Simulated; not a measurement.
# Pt(111) with 4 layers of random Pt-V, 2x2: scattering by chemical disorder, part 2 of 2

Wanted: resistance against the alloy's length, first Pt(111) with 4 layers of random Pt-V, 2x2.

unnamed code; plane-wave DFT, PBE, PAW files; ballistic transport by layer matching (Landauer), zero bias; PAW set soft_1.

So far. Step 3 (With 8 alloy layers): Over the solved energies the transmission per spin lies between 1.37 and 1.42, out of 6.73 channels of the lead on average (up to 7.04).

### Step 4. With 12 alloy layers

In 12 layers a share of 0.25 of the sites is given to V at random. A fresh draw is used; the growth of the resistance with length is what counts.

System of this step: Pt(111) with 12 layers of random Pt-V, 2x2. The cell holds 72 atoms: 60 Pt and 12 V. Its edges and angles: a = 5.546 Å, b = 5.546 Å, c = 40.757 Å, α = 90.0°, β = 90.0°, γ = 120.0°. It derives from Pt. Regions: lead, 24 atoms (24 Pt); scattering region, 48 atoms (36 Pt and 12 V). The structure is stacked along c, and the current runs across the ab planes.

Input file input.yaml:

```yaml
crystal:
  lattice:
    - [5.5462627489, 0.0, 0.0]
    - [-2.7731313745, 4.8032044366, 0.0]
    - [0.0, 0.0, 40.7565411427]
  atoms:
    - { symbol: Pt, position: [0.0, 0.0, 0.0277777778] }
    - { symbol: Pt, position: [0.0, 0.5, 0.0277777778] }
    - { symbol: Pt, position: [0.5, 0.0, 0.0277777778] }
    - { symbol: Pt, position: [0.5, 0.5, 0.0277777778] }
    - { symbol: Pt, position: [0.1666666667, 0.3333333333, 0.0833333333] }
    - { symbol: Pt, position: [0.1666666667, 0.8333333333, 0.0833333333] }
    - { symbol: Pt, position: [0.6666666667, 0.3333333333, 0.0833333333] }
    - { symbol: Pt, position: [0.6666666667, 0.8333333333, 0.0833333333] }
    - { symbol: Pt, position: [0.3333333333, 0.1666666667, 0.1388888889] }
    - { symbol: Pt, position: [0.3333333333, 0.6666666667, 0.1388888889] }
    - { symbol: Pt, position: [0.8333333333, 0.1666666667, 0.1388888889] }
    - { symbol: Pt, position: [0.8333333333, 0.6666666667, 0.1388888889] }
    - { symbol: Pt, position: [0.0, 0.0, 0.1944444444] }
    - { symbol: Pt, position: [0.0, 0.5, 0.1944444444] }
    - { symbol: Pt, position: [0.5, 0.0, 0.1944444444] }
    - { symbol: Pt, position: [0.5, 0.5, 0.1944444444] }
    - { symbol: Pt, position: [0.1666666667, 0.3333333333, 0.25] }
    - { symbol: Pt, position: [0.1666666667, 0.8333333333, 0.25] }
    - { symbol: V, position: [0.6666666667, 0.3333333333, 0.25] }
    - { symbol: Pt, position: [0.6666666667, 0.8333333333, 0.25] }
    - { symbol: V, position: [0.3333333333, 0.1666666667, 0.3055555556] }
    - { symbol: V, position: [0.3333333333, 0.6666666667, 0.3055555556] }
    - { symbol: Pt, position: [0.8333333333, 0.1666666667, 0.3055555556] }
    - { symbol: Pt, position: [0.8333333333, 0.6666666667, 0.3055555556] }
    - { symbol: Pt, position: [0.0, 0.0, 0.3611111111] }
    - { symbol: V, position: [0.0, 0.5, 0.3611111111] }
    - { symbol: Pt, position: [0.5, 0.0, 0.3611111111] }
    - { symbol: Pt, position: [0.5, 0.5, 0.3611111111] }
    - { symbol: V, position: [0.1666666667, 0.3333333333, 0.4166666667] }
    - { symbol: Pt, position: [0.1666666667, 0.8333333333, 0.4166666667] }
    - { symbol: V, position: [0.6666666667, 0.3333333333, 0.4166666667] }
    - { symbol: Pt, position: [0.6666666667, 0.8333333333, 0.4166666667] }
    - { symbol: Pt, position: [0.3333333333, 0.1666666667, 0.4722222222] }
    - { symbol: Pt, position: [0.3333333333, 0.6666666667, 0.4722222222] }
    - { symbol: V, position: [0.8333333333, 0.1666666667, 0.4722222222] }
    - { symbol: Pt, position: [0.8333333333, 0.6666666667, 0.4722222222] }
    - { symbol: Pt, position: [0.0, 0.0, 0.5277777778] }
    - { symbol: Pt, position: [0.0, 0.5, 0.5277777778] }
    - { symbol: Pt, position: [0.5, 0.0, 0.5277777778] }
    - { symbol: Pt, position: [0.5, 0.5, 0.5277777778] }
    - { symbol: Pt, position: [0.1666666667, 0.3333333333, 0.5833333333] }
    - { symbol: Pt, position: [0.1666666667, 0.8333333333, 0.5833333333] }
    - { symbol: Pt, position: [0.6666666667, 0.3333333333, 0.5833333333] }
    - { symbol: Pt, position: [0.6666666667, 0.8333333333, 0.5833333333] }
    - { symbol: V, position: [0.3333333333, 0.1666666667, 0.6388888889] }
    - { symbol: Pt, position: [0.3333333333, 0.6666666667, 0.6388888889] }
    - { symbol: V, position: [0.8333333333, 0.1666666667, 0.6388888889] }
    - { symbol: Pt, position: [0.8333333333, 0.6666666667, 0.6388888889] }
    - { symbol: Pt, position: [0.0, 0.0, 0.6944444444] }
    - { symbol: V, position: [0.0, 0.5, 0.6944444444] }
    - { symbol: Pt, position: [0.5, 0.0, 0.6944444444] }
    - { symbol: V, position: [0.5, 0.5, 0.6944444444] }
    - { symbol: Pt, position: [0.1666666667, 0.3333333333, 0.75] }
    - { symbol: Pt, position: [0.1666666667, 0.8333333333, 0.75] }
    - { symbol: Pt, position: [0.6666666667, 0.3333333333, 0.75] }
    - { symbol: V, position: [0.6666666667, 0.8333333333, 0.75] }
    - { symbol: Pt, position: [0.3333333333, 0.1666666667, 0.8055555556] }
    - { symbol: Pt, position: [0.3333333333, 0.6666666667, 0.8055555556] }
    - { symbol: Pt, position: [0.8333333333, 0.1666666667, 0.8055555556] }
    - { symbol: Pt, position: [0.8333333333, 0.6666666667, 0.8055555556] }
    - { symbol: Pt, position: [0.0, 0.0, 0.8611111111] }
    - { symbol: Pt, position: [0.0, 0.5, 0.8611111111] }
    - { symbol: Pt, position: [0.5, 0.0, 0.8611111111] }
    - { symbol: Pt, position: [0.5, 0.5, 0.8611111111] }
    - { symbol: Pt, position: [0.1666666667, 0.3333333333, 0.9166666667] }
    - { symbol: Pt, position: [0.1666666667, 0.8333333333, 0.9166666667] }
    - { symbol: Pt, position: [0.6666666667, 0.3333333333, 0.9166666667] }
    - { symbol: Pt, position: [0.6666666667, 0.8333333333, 0.9166666667] }
    - { symbol: Pt, position: [0.3333333333, 0.1666666667, 0.9722222222] }
    - { symbol: Pt, position: [0.3333333333, 0.6666666667, 0.9722222222] }
    - { symbol: Pt, position: [0.8333333333, 0.1666666667, 0.9722222222] }
    - { symbol: Pt, position: [0.8333333333, 0.6666666667, 0.9722222222] }
kpoints:
  mp_grid: { grid: [5, 5, 1] }
hamiltonian:
  xc: pbe
  pseudopotentials: { kind: paw, paw: { folder: soft_1 } }
scf:
  occupations: { method: fermi_dirac, width: 0.1 }
output:
  transmission:
    leads: [[0, 4]]
    kmesh: [10, 10]
    e_range: [-0.05, 0.05]
    de: 0.05
  write_potential: true
  write_density: true
  volumetric_format: npy
```

Launch:

```bash
> dft run input.yaml --threads 4 --pin off --max-ram 15360MiB --backend cpu --events-out ev --progress --plain --runs-dir out
```

Numbers of over 12 decimals in the logs are rounded to 6 here.

The program printed:

```text
[...]
Crystal: 72 atoms, lattice volume = 1085.747 Å³
Basis set: ecut = 420 eV, 21305 PW (Γ)
Bands: 742, of which v1, the nominal top of the filled ones, is band 618 counted from 1 (617 counted from 0)
Symmetry: 1 space group operations
[...]
k-points: 13 of 25 (time reversal used)
[...]
SCF iter   1: F=—  HF=-786776.647326 eV  |F-HF|=—  |Δ(HF+E_count)|=         —  Δρ=4.66e-1  dr2=2.92e4  ethr=3.10e-3  ⟨swp⟩=4.8  Hψ=27660  notcnv=0  defer=100
[...]
SCF iter  15: F=-786447.068252 eV  HF=-786447.068252 eV  |F-HF|=5.37e-8  |Δ(HF+E_count)|=   3.20e-8  Δρ=1.04e-6  dr2=5.67e-8  ethr=8.09e-12  ⟨swp⟩=7.4  Hψ=27109  notcnv=0
SCF 1 converged in 15 iterations: F = -786447.068252 eV  dr2 = 5.67e-8
[...]
transmission: 381 of 3796 steps passed
transmission: 761 of 3796 steps passed
[...]
transmission: 3796 of 3796 steps passed
SCF converged after 15 iterations
Free energy (F): -786447.068252 eV
[...]
Internal energy: -786443.697306 eV  (E = F + TS)
E sigma→0 (E₀):  -786445.382779 eV
Entropy (-TS):   -3.370946 eV (-46.819 meV/atom)
Fermi energy:    22.105722 eV
[...]
--- Band table (eV; the first three rows and the last of 13) ---
  k-point 0: bands = [... 614 lower, 22.2992, 22.3110, 22.3347, 22.3393, 22.3452, 22.3688, 22.3988, 22.4083, ... 120 higher]
  k-point 1: bands = [... 614 lower, 22.1284, 22.1466, 22.1695, 22.1961, 22.2014, 22.2170, 22.2566, 22.2703, ... 120 higher]
  k-point 2: bands = [... 614 lower, 22.0207, 22.0332, 22.0520, 22.0667, 22.0770, 22.1032, 22.1152, 22.1408, ... 120 higher]
  k-point 12: bands = [... 614 lower, 22.0231, 22.0592, 22.0707, 22.0887, 22.0995, 22.1307, 22.1340, 22.1563, ... 120 higher]
--- Transmission ---
  basis      : 241 plane waves across, 73 finite elements along
  points     : 52, standing for a mesh of 10 x 10
[...]
channels       : 6.890000e0 a spin
[...]
junction   : crystal 0 to crystal 0, 0.70 to 39.19 Å
    transmission   : 1.221296e0 a spin
[...]
```

It took 29 min on 4 threads of Intel Xeon Platinum 8375C at 2.90GHz (Ice Lake), shared host; peak memory 8.3 GiB; 1.5 h of CPU time.

This step gave:

```yaml
free_energy: -786447.0683 eV
energy_at_zero_smearing: -786445.3828 eV
fermi_energy: 22.11 eV
transmission_per_spin_nearest_the_fermi_level: 1.221
step_of_the_lead_s_potential: 14.1 meV
```

Per spin. Table of transmission, zone mean by energy, zero at the Fermi level:

```tsv
energy (eV)	transmission, zone mean
-0.0500	1.19
0.0000	1.22
0.0500	1.15
```

Over the solved energies the transmission per spin lies between 1.15 and 1.22, out of 6.71 channels of the lead on average (up to 7.04).

### Step 5. Resistance against length

This step: plane-wave DFT, PBE, PAW files; ballistic transport by layer matching (Landauer), zero bias; residual resistivity from the slope of the area resistance, atoms on the host's lattice; PAW set soft_1.

Numbers from this step:

- resistivity: 54.92 µΩ cm
- intercept: 0.9087 fΩ m²
- scatter about the fit: 0.02465 fΩ m²

Resistance, by row:

```tsv
run	length (Å)	T	channels N	RA (fΩ m²)
n4	9.057	1.819	6.853	1.389
n8	18.11	1.404	6.733	1.938
n12	27.17	1.187	6.713	2.384
```

Table of area resistance by length of the alloy:

```tsv
length of the alloy (Å)	area resistance (fΩ m²)
9.06	1.39
18.11	1.94
27.17	2.38
```

The area resistance goes from 1.4 to 2.4 fΩ m² between 9.1 and 27.2 Å, a slope of 55 µΩ cm.

By hand from the end points: (2.384 − 1.389) fΩ m² / (27.17 − 9.06) Å = 55 µΩ cm, since 1 fΩ m² per Å is 1000 µΩ cm.

### Step 6. Outcome

| Property | Result |
| --- | --- |
| resistivity from the slope | 54.9 µΩ cm |
| area resistance over 9.06 Å | 1.39 fΩ m² |
| area resistance over 18.1 Å | 1.94 fΩ m² |
| area resistance over 27.2 Å | 2.38 fΩ m² |

**Reading.** The slope gives 55 µΩ cm. The points scatter by 0.025 fΩ m² about the line, with one random draw a length in a 2x2 cell, so the slope is a rough value. The lead's own channel count moves between the runs (6.85, 6.73 and 6.71), which shifts RA and the slope too. Read with a model of isotropic scattering on a spherical Fermi surface and the lead's 2.0×10¹⁵ S/m², this slope means a mean free path near 6.9 Å; over these lengths the model's slope is within 3 % of its bulk resistivity. The atoms sit on the host's lattice, so scattering by size misfit is left out. Spin-orbit coupling is left out, which matters for Pt. A lead's potential steps by up to 40 meV from period to period, which the log calls too much, so longer leads could move the result.

[Logs are printed without paths, hosts, clocks, repeated set-up lines and the standing remarks that a program may print on its own settings, such as how far it seeks lower states.]

[Hosts, paths, dates, database ids (printed as entryN), source tags and the programs' standing remarks are cut or masked in the printed files.]
